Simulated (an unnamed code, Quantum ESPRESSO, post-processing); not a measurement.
Records of electronic-structure calculations.

```cif
data_nanb10f
_symmetry_space_group_name_H-M 'P 1'
_symmetry_Int_Tables_number 1
_cell_length_a 3.3200
_cell_length_b 3.3200
_cell_length_c 38.6700
_cell_angle_alpha 90.000
_cell_angle_beta 90.000
_cell_angle_gamma 90.000
_cell_volume 426.24
loop_
_atom_site_label
_atom_site_type_symbol
_atom_site_fract_x
_atom_site_fract_y
_atom_site_fract_z
_atom_site_occupancy
Nb1 Nb 0.00000 0.00000 0.00000 1
Nb2 Nb 0.50000 0.50000 0.04293 1
Nb3 Nb 0.00000 0.00000 0.08585 1
Nb4 Nb 0.50000 0.50000 0.12878 1
Nb5 Nb 0.00000 0.00000 0.17171 1
Nb6 Nb 0.50000 0.50000 0.21464 1
Nb7 Nb 0.00000 0.00000 0.25756 1
Nb8 Nb 0.50000 0.50000 0.30049 1
Nb9 Nb 0.00000 0.00000 0.34342 1
Nb10 Nb 0.50000 0.50000 0.38635 1
F11 F 0.50000 0.50000 0.44841 1
Na12 Na 0.00000 0.00000 0.44841 1
F13 F 0.00000 0.00000 0.50866 1
Na14 Na 0.50000 0.50000 0.50866 1
Nb15 Nb 0.00000 0.00000 0.57073 1
Nb16 Nb 0.50000 0.50000 0.61365 1
Nb17 Nb 0.00000 0.00000 0.65658 1
Nb18 Nb 0.50000 0.50000 0.69951 1
Nb19 Nb 0.00000 0.00000 0.74244 1
Nb20 Nb 0.50000 0.50000 0.78536 1
Nb21 Nb 0.00000 0.00000 0.82829 1
Nb22 Nb 0.50000 0.50000 0.87122 1
Nb23 Nb 0.00000 0.00000 0.91415 1
Nb24 Nb 0.50000 0.50000 0.95707 1
_calc_subject '2 layers of NaF(001) between Nb(100) leads: ballistic transmission'
_calc_method 'plane-wave DFT, PBE, GBRV ultrasoft pseudopotentials (and 3 further levels or steps)'
_calc_program 'Quantum ESPRESSO 7.5, the unnamed code and post-processing'
_calc_settings_of_one_run 'cutoff 40 Ry, smearing, Marzari-Vanderbilt smearing, smearing width 0.01 Ry, SCF threshold 1.00e-7 Ry, gbrv-pbe-1.5 potentials, 7×7×1 k-mesh, mpi ranks 4, pools 2, omp threads 1, 2 layers'
_calc_notes 'Points with over 2.5 times the mean carry 93 % of T, so the mean leans on few points, and the mesh was not tested. The geometry is as built, not relaxed, and the leads are short. A semilocal barrier gap is too small, so real barriers mostly pass less.'
_calc_conductance_from_t_at_the_fermi_level_a_cell '0.0181 G₀'
_calc_conductance_per_area '12.7 S/μm²'
_calc_lead_channels_per_spin '2.75'
_calc_the_same_conductance_by_dft '0.0151 G₀'
```

Measured cost of this study's runs, whether or not they are used above (PBE, NaNb10F, 24 atoms), on shared hosts:

| program | run | k-mesh | cutoff | hardware | runs | wall time |
| --- | --- | --- | --- | --- | --- | --- |
| unnamed code | SCF and transmission | 7×7×1 | 420 eV | 4 threads of Arm Neoverse V2 | 1 | 33 s |

Each time is that of one step. Some steps read the files of earlier runs, which need not all be listed here.

[Logs are printed without paths, hosts, clocks, repeated set-up lines and the standing remarks that a program may print on its own settings, such as how far it seeks lower states.]

[Hosts, paths, dates, database ids (printed as entryN), source tags and the programs' standing remarks are cut or masked in the printed files.]

[Maps of the electrostatic potential energy from the unnamed code leave out the sawtooth potential of an applied field or a dipole correction, so their vacuum need not be flat; planar profiles and work functions include it.]
